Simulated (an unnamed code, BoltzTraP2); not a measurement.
## Carriers in LuCuSe2 (invented, CuAu-ordered zincblende type)

Aim: where do the bands of LuCuSe2 (invented, CuAu-ordered zincblende type) have their extrema, how heavy are electrons and holes, and what Seebeck coefficient follows?

Method: DFT PBEsol, scalar-relativistic, plane waves, PAW, in the unnamed code.

Most raw output is cut from this account.

## Step 1: Starting point

The structure is tetragonal, space group P-4m2 (No. 115). Conventional cell: a = 4.548 Å, b = 4.548 Å, c = 6.432 Å, α = 90.00°, β = 90.00°, γ = 90.00°. Nearest to Cu lie 4 Se at 2.79 Å. Nearest to Lu lie 4 Se at 2.79 Å. Se has 2 Cu at 2.79 Å and 2 Lu at 2.79 Å nearest. Farther neighbours and most contacts between anions are not listed.

As a file:

```cif
data_structure
_symmetry_space_group_name_H-M 'P-4m2'
_symmetry_Int_Tables_number 115
_cell_length_a 4.5479
_cell_length_b 4.5479
_cell_length_c 6.4317
_cell_angle_alpha 90.000
_cell_angle_beta 90.000
_cell_angle_gamma 90.000
_cell_volume 133.03
loop_
_atom_site_label
_atom_site_type_symbol
_atom_site_symmetry_multiplicity
_atom_site_Wyckoff_symbol
_atom_site_fract_x
_atom_site_fract_y
_atom_site_fract_z
_atom_site_occupancy
Cu1 Cu 1 a 0.00000 0.00000 0.00000 1
Lu1 Lu 1 c 0.50000 0.50000 0.50000 1
Se1 Se 2 g 0.00000 0.50000 0.25000 1
```

## Step 2: A first look on a coarse mesh

A coarse mesh with broad smearing shows cheaply whether there is a gap and how far the cell is from rest. The later settings follow from it.

Input file input.yaml:

```yaml
crystal:
  lattice:
    - [4.54789, 0.0, 0.0]
    - [0.0, 4.54789, 0.0]
    - [0.0, 0.0, 6.43168]
  atoms:
    - { symbol: Cu, position: [0.0, 0.0, 0.0] }
    - { symbol: Lu, position: [0.5, 0.5, 0.5] }
    - { symbol: Se, position: [0.0, 0.5, 0.25] }
    - { symbol: Se, position: [0.5, 0.0, 0.75] }
kpoints:
  mp_grid: { grid: [4, 4, 4] }
hamiltonian:
  xc: pbesol
scf:
  occupations: { method: gaussian, width: 0.1 }
output:
  forces: true
  stress: true
  eigenvalues: true
```

Run with:

```sh
dft run input.yaml --threads 2 --pin off --max-ram 5120MiB --backend cpu --events-out ev --progress --plain --runs-dir out
```

The job ended after 2.2 s (2 threads of AMD EPYC 9R45, shared host; peak memory 0.47 GiB; 4.1 s of CPU time).

A gap read on the k-mesh alone can miss the band edges.

This step gave:

```
free energy                         : -32051.2051 eV
pressure                            : -8.092 GPa
energy per atom                     : -8012.8013 eV
volume per atom                     : 33.26 Å³
VBM k                               : 0, 0, -0.5
CBM k                               : 0, 0, 0
gap on the ground-state mesh        : 0.5820 eV
direct gap on the ground-state mesh : 0.7022 eV
```

Force by atom:

```csv
atom,x (eV/Å),y (eV/Å),z (eV/Å),size
Cu1,0.000,0.000,0.000,0.000
Lu2,0.000,0.000,0.000,0.000
Se3,0.000,0.000,-0.237,0.237
Se4,0.000,0.000,0.237,0.237
```

The cell starts stretched (-8.1 GPa), and the mesh shows a gap of 0.58 eV.

## Step 3: Rough relaxation

The start is far from rest, so a rough relaxation on the coarse mesh comes first.

input.yaml, as its differences from that of step 2:

```diff
@@ -20 +20,6 @@
   eigenvalues: true
+relax:
+  adjacent_minimum: "off"
+  f_tol: 0.05
+  max_steps: 80
+  cell: { stress_tol: 0.5 }
```

Run time: 14 s. Hardware: 2 threads; peak memory 0.52 GiB; 28 s of CPU time.

Relaxation path:

```
step  energy less that of the first step (eV)  largest force component (eV/Å)  pressure (GPa)  volume (Å³)
   1                                   0.0000                          0.2368           -8.09       133.03
   2                                  -0.7801                          0.7337           -4.81       115.40
   3                                  -1.1847                          0.1977           -1.26       102.22
   4                                  -1.2011                          0.0724            0.65        99.45
   5                                  -1.2042                          0.0291            0.07       100.28
  6*                                  -1.1991                          0.0299            0.05       100.28
```

Relaxation steps marked * repeat the geometry before them on a plane-wave basis chosen anew for their cell, so energy and pressure can jump there.

The run keeps the 8 symmetry operations that it works with, so distortions that break them were not tested.

| conventional cell, symmetrised | before | after | change |
| --- | --- | --- | --- |
| a (Å) | 4.548 | 4.208 | -7.5 % |
| b (Å) | 4.548 | 4.208 | -7.5 % |
| c (Å) | 6.432 | 5.664 | -11.9 % |
| volume (Å³/atom) | 33.26 | 25.07 | -24.6 % |

The atoms that moved most (Å, as changes of fractional coordinates times the final cell):

```csv
atom,dx,dy,dz,length
Se4,0.000,0.000,0.191,0.191
Se3,0.000,0.000,-0.191,0.191
```

The relaxed structure:

```xyz
4
Lattice="4.2075 0.0000 0.0000 0.0000 4.2075 0.0000 0.0000 0.0000 5.6644" Properties=species:S:1:pos:R:3 pbc="T T T"
Cu    0.0000    0.0000    0.0000
Lu    2.1038    2.1038    2.8322
Se    0.0000    2.1038    1.2248
Se    2.1038    0.0000    4.4396
```

This step gave:

```
free energy                         : -32052.4042 eV
pressure                            : 0.04605 GPa
energy per atom                     : -8013.1010 eV
volume per atom                     : 25.07 Å³
gap on the ground-state mesh        : 1.042 eV
direct gap on the ground-state mesh : 1.396 eV
```

The relaxation ends with a largest force component of 0.030 eV/Å and a pressure of 0.05 GPa.

## Step 4: Relaxing the structure

Gaps and masses hang on the geometry, which is therefore relaxed at this level first.

Input file input.yaml:

```yaml
crystal:
  lattice:
    - [4.2075381988, 0.0, 0.0]
    - [0.0, 4.2075381988, 0.0]
    - [0.0, 0.0, 5.6644427931]
  atoms:
    - { symbol: Cu, position: [0.0, 0.0, 0.0] }
    - { symbol: Lu, position: [0.5, 0.5, 0.5] }
    - { symbol: Se, position: [0.0, 0.5, 0.216232461] }
    - { symbol: Se, position: [0.5, 0.0, 0.783767539] }
kpoints:
  mp_grid: { grid: [6, 6, 6] }
hamiltonian:
  xc: pbesol
scf:
  occupations: { method: gaussian, width: 0.02 }
output:
  forces: true
  stress: true
  eigenvalues: true
relax:
  adjacent_minimum: "off"
  f_tol: 0.005
  max_steps: 80
  cell: { stress_tol: 0.05 }
```

Elapsed: 17 s, on 2 threads; peak memory 0.55 GiB.

Step by step:

```csv
step,energy less that of the first step (eV),largest force component (eV/Å),pressure (GPa),volume (Å³)
1,0.0000,0.0515,0.00,100.28
2,-0.0002,0.0227,-0.14,100.39
3,-0.0004,0.0024,-0.02,100.22
4,-0.0005,0.0001,0.01,100.17
5*,-0.0005,0.0001,0.01,100.17
```

Relaxation steps marked * repeat the geometry before them on a plane-wave basis chosen anew for their cell, so energy and pressure can jump there.

The run keeps the 8 symmetry operations that it works with, so distortions that break them were not tested.

```
conventional cell, symmetrised  before  after  change
                         a (Å)   4.208  4.214  +0.1 %
                         b (Å)   4.208  4.214  +0.1 %
                         c (Å)   5.664  5.642  -0.4 %
              volume (Å³/atom)   25.07  25.04  -0.1 %
```

Numbers from this step:

```
free energy                         : -32052.4234 eV
pressure                            : 0.01019 GPa
energy per atom                     : -8013.1059 eV
volume per atom                     : 25.04 Å³
gap on the ground-state mesh        : 1.052 eV
direct gap on the ground-state mesh : 1.405 eV
```

The cell shrank by 0.1 % in volume. From the first step to the last the energy fell by 0.000 eV, across changes of basis, and the largest move was 0.006 Å (Se3 and 1 other atom alike).

## Step 5: Tighter thresholds

The runs that follow take small differences, which need a base closer to rest than an ordinary relaxation gives.

input.yaml, the sections that differ from step 4:

```yaml
crystal:
  lattice:
    - [4.213722932, 0.0, 0.0]
    - [0.0, 4.213722932, 0.0]
    - [0.0, 0.0, 5.6415333789]
  atoms:
    - { symbol: Cu, position: [0.0, 0.0, 0.0] }
    - { symbol: Lu, position: [0.5, 0.5, 0.5] }
    - { symbol: Se, position: [0.0, 0.5, 0.2151188752] }
    - { symbol: Se, position: [0.5, 0.0, 0.7848811248] }
scf:
  occupations: { method: fixed }
relax:
  adjacent_minimum: "off"
  f_tol: 0.001
  max_steps: 60
  cell: { stress_tol: 0.01 }
# kpoints, hamiltonian, output: as in step 4
```

Run time: 15 s. Hardware: 2 threads; peak memory 0.53 GiB.

Little changed from the start: no atom moved by 0.005 Å and no cell edge by 0.1 %.

Numbers from this step:

```
pressure                            : -0.002946 GPa
volume per atom                     : 25.05 Å³
gap on the ground-state mesh        : 1.054 eV
direct gap on the ground-state mesh : 1.407 eV
```

## Step 6: Bands over the whole zone

A mesh of 14×14×10 points at fixed density shows where the extrema lie and feeds the interpolation.

Input file input.yaml:

```yaml
crystal:
  lattice:
    - [4.2152658082, 0.0, 0.0]
    - [0.0, 4.2152658082, 0.0]
    - [0.0, 0.0, 5.6384980061]
  atoms:
    - { symbol: Cu, position: [0.0, 0.0, 0.0] }
    - { symbol: Lu, position: [0.5, 0.5, 0.5] }
    - { symbol: Se, position: [0.0, 0.5, 0.2151130061] }
    - { symbol: Se, position: [0.5, 0.0, 0.7848869939] }
kpoints:
  mp_grid: { grid: [6, 6, 6] }
  band_path:
    path:
      - [[0.0, 0.0, 0.0], [0.0, 0.5, 0.0], [0.5, 0.5, 0.0], [0.0, 0.0, 0.0], [0.0, 0.0, 0.5], [0.0, 0.5, 0.5], [0.5, 0.5, 0.5], [0.0, 0.0, 0.5]]
      - [[0.0, 0.5, 0.0], [0.0, 0.5, 0.5]]
      - [[0.5, 0.5, 0.0], [0.5, 0.5, 0.5]]
    npoints: 8
hamiltonian:
  xc: pbesol
scf:
  occupations: { method: gaussian, width: 0.01 }
  n_extra_bands: 10
output:
  eigenvalues: true
  boltztrap: { nscf_kmesh: [14, 14, 10] }
checkpoint:
  read: start.run
  write: ck
  compress: false
  write_wavefunctions: false
  write_every: 100000
```

The job ended after 17 s (2 threads; peak memory 0.79 GiB; 33 s of CPU time).

The electronic bands at the labelled points (eV, zero at the Fermi level of the run; v1 is the highest filled band, c1 the lowest empty one):

| point | v4 | v3 | v2 | v1 | c1 | c2 | c3 | c4 |
| --- | --- | --- | --- | --- | --- | --- | --- | --- |
| Γ | -2.00 | -1.19 | -0.88 | -0.88 | 0.53 | 1.26 | 1.56 | 2.87 |
| halfway | -2.07 | -1.59 | -1.15 | -1.00 | 1.29 | 2.13 | 2.73 | 2.79 |
| X | -1.81 | -1.81 | -1.20 | -1.09 | 1.99 | 2.67 | 2.85 | 2.94 |
| halfway | -1.98 | -1.84 | -1.79 | -1.23 | 1.12 | 1.75 | 1.94 | 3.12 |
| M | -2.27 | -2.25 | -1.88 | -1.47 | 1.10 | 1.18 | 1.18 | 2.82 |
| halfway | -2.03 | -1.67 | -1.58 | -1.21 | 1.33 | 2.00 | 2.38 | 3.65 |
| Γ | -2.00 | -1.19 | -0.88 | -0.88 | 0.53 | 1.26 | 1.56 | 2.87 |
| halfway | -2.10 | -1.31 | -0.70 | -0.70 | 1.28 | 1.51 | 2.36 | 2.87 |
| Z | -2.16 | -1.36 | -0.53 | -0.53 | 1.68 | 2.88 | 2.98 | 3.22 |
| halfway | -2.05 | -1.46 | -0.84 | -0.71 | 1.75 | 2.32 | 2.50 | 3.15 |
| R | -1.76 | -1.74 | -0.96 | -0.73 | 1.69 | 2.12 | 2.56 | 3.11 |
| halfway | -2.08 | -1.88 | -1.59 | -1.31 | 1.62 | 2.12 | 3.00 | 3.01 |
| A | -2.30 | -2.22 | -2.11 | -1.57 | 1.62 | 1.62 | 3.11 | 3.14 |
| halfway | -1.98 | -1.71 | -1.20 | -1.18 | 2.01 | 2.03 | 2.30 | 4.03 |
| Z | -2.16 | -1.36 | -0.53 | -0.53 | 1.68 | 2.88 | 2.98 | 3.22 |
| jump to X | -1.81 | -1.81 | -1.20 | -1.09 | 1.99 | 2.67 | 2.85 | 2.94 |
| halfway | -1.79 | -1.77 | -1.08 | -0.93 | 2.16 | 2.30 | 2.50 | 3.01 |
| R | -1.76 | -1.74 | -0.96 | -0.73 | 1.69 | 2.12 | 2.56 | 3.11 |
| jump to M | -2.27 | -2.25 | -1.88 | -1.47 | 1.10 | 1.18 | 1.18 | 2.82 |
| halfway | -2.28 | -2.24 | -1.86 | -1.67 | 1.40 | 1.40 | 2.06 | 2.92 |
| A | -2.30 | -2.22 | -2.11 | -1.57 | 1.62 | 1.62 | 3.11 | 3.14 |

On this path the gap is indirect, 1.05 eV, with the valence top at Z and the conduction bottom at Γ. The least direct gap is 1.41 eV.

## Step 7: Search between mesh points

An extremum need not lie on a mesh point. Small steps around each candidate give slope and curvature, and a Newton step moves towards the true extremum.

input.yaml, the sections that differ from step 6:

```yaml
kpoints:
  mp_grid: { grid: [6, 6, 6] }
output:
  eigenvalues: true
  eigenstates:
    kpoints:
      - [0.357142857, -0.5, 0.0]
      - [0.392857143, -0.5, 0.0]
      - [0.357142857, -0.464285714, 0.0]
      - [0.357142857, -0.5, 0.047772771]
      - [0.382396671, -0.474746186, 0.0]
      - [0.382396671, -0.525253814, 0.0]
      - [0.382396671, -0.5, 0.03378045]
      - [0.382396671, -0.5, -0.03378045]
      - [0.357142857, -0.474746186, 0.03378045]
      - [0.357142857, -0.474746186, -0.03378045]
      - [0.321428571, -0.5, 0.0]
      - [0.357142857, -0.535714286, 0.0]
      - [0.357142857, -0.5, -0.047772771]
      - [0.331889044, -0.525253814, 0.0]
      - [0.331889044, -0.474746186, 0.0]
      - [0.331889044, -0.5, -0.03378045]
      - [0.331889044, -0.5, 0.03378045]
      - [0.357142857, -0.525253814, -0.03378045]
      - [0.357142857, -0.525253814, 0.03378045]
# crystal, hamiltonian, scf, checkpoint: as in step 6
```

The job ended after 3.8 s (2 threads; peak memory 0.51 GiB; 7.3 s of CPU time).

## Step 8: Locating the extrema

input.yaml, the sections that differ from step 7:

```yaml
output:
  eigenvalues: true
  eigenstates:
    kpoints:
      - [0.332582119, -0.5, 0.0]
      - [0.344486881, -0.5, 0.0]
      - [0.332582119, -0.488095238, 0.0]
      - [0.332582119, -0.5, 0.015924257]
      - [0.341000057, -0.491582062, 0.0]
      - [0.341000057, -0.508417938, 0.0]
      - [0.341000057, -0.5, 0.01126015]
      - [0.341000057, -0.5, -0.01126015]
      - [0.332582119, -0.491582062, 0.01126015]
      - [0.332582119, -0.491582062, -0.01126015]
      - [0.320677357, -0.5, 0.0]
      - [0.332582119, -0.511904762, 0.0]
      - [0.332582119, -0.5, -0.015924257]
      - [0.324164181, -0.508417938, 0.0]
      - [0.324164181, -0.491582062, 0.0]
      - [0.324164181, -0.5, -0.01126015]
      - [0.324164181, -0.5, 0.01126015]
      - [0.332582119, -0.508417938, -0.01126015]
      - [0.332582119, -0.508417938, 0.01126015]
# crystal, kpoints, hamiltonian, scf, checkpoint: as in step 7
```

Run time: 3.8 s. Hardware: 2 threads; peak memory 0.5 GiB.

## Step 9: Curvature at the band edges

The curvature is taken from levels at small steps around each extremum, in 13 directions and at two step lengths.

input.yaml, the sections that differ from step 8:

```yaml
output:
  eigenvalues: true
  eigenstates:
    kpoints:
      - [0.0, 0.0, 0.0]
      - [0.005367043, 0.0, 0.0]
      - [0.0, 0.005367043, 0.0]
      - [0.0, 0.0, 0.007179159]
      - [0.003795073, 0.003795073, 0.0]
      - [0.003795073, -0.003795073, 0.0]
      - [0.003795073, 0.0, 0.005076432]
      - [0.003795073, 0.0, -0.005076432]
      [... 204 more points cut here ...]
# crystal, kpoints, hamiltonian, scf, checkpoint: as in step 8
```

Elapsed: 15 s, on 2 threads; peak memory 0.78 GiB.

This step gave:

```yaml
gap: 1.054 eV
least_direct_gap_at_the_extrema: 1.407 eV
```

Principal masses from central differences at 0.008 and 0.03 1/Å; none where several bands meet, where no mass tensor could be fitted or where the gap at the point is too small for a parabola. Band extrema:

| band | point | k1 | k2 | k3 | valleys in the zone | degeneracy | E - E_VBM (eV) | direct gap there (eV) | m1 (m_e) | m2 (m_e) | m3 (m_e) | DOS mass of one valley (m_e) | conductivity mass (m_e) | non-parabolicity (1/eV) |
| --- | --- | --- | --- | --- | --- | --- | --- | --- | --- | --- | --- | --- | --- | --- |
| conduction | Γ | 0 | 0 | 0 | 1 | 1 | 1.054 | 1.407 | 0.192 | 0.192 | 0.295 | 0.222 | 0.218 | - |
| conduction | (0.33,-0.5,0) | 0.3333 | -0.5 | 0 | 4 | 1 | 1.54 | 2.35 | 0.593 | 0.666 | 2.1 | 0.94 | 0.819 | - |
| valence | Z | 0 | 0 | -0.5 | 1 | 2 | 0 | 2.211 | - | - | - | - | - | - |
| valence | R | 0 | -0.5 | -0.5 | 2 | 1 | -0.2067 | 2.422 | 1.05 | 2.5 | 4.85 | 2.34 | 1.93 | - |

Cartesian directions of the cell. Directional masses, by row:

```csv
band,point,branch from the edge,offset from the edge (eV),m along 100 (m_e),m along 010 (m_e),m along 001 (m_e),m along 110 (m_e),m along 101 (m_e),m along 011 (m_e),m along 111 (m_e)
conduction,Γ,1,0,0.193,0.193,0.295,0.192,0.233,0.233,0.218
conduction,"(0.33,-0.5,0)",1,0,0.592,2.09,0.666,0.927,0.627,1.01,0.819
valence,Z,1,0,2.59,2.59,1.34,1.23,1.77,1.77,1.26
valence,Z,2,0,0.568,0.568,1.34,0.744,0.793,0.793,0.871
valence,R,1,0,2.38,4.8,1.04,3.32,1.5,1.7,1.95
```

The refined gap is 1.054 eV, within a few meV of the value on the ground-state mesh. Spin–orbit coupling is left out, and with these heavy atoms it can move the edges and change the masses.

(Continued in part 2 of 2.)

[Launcher and loader lines and one remark on files are left out of these logs.]

[Logs are printed without paths, hosts, clocks, repeated set-up lines and the standing remarks that a program may print on its own settings, such as how far it seeks lower states.]

[Hosts, paths, dates, database ids (printed as entryN), source tags and the programs' standing remarks are cut or masked in the printed files.]
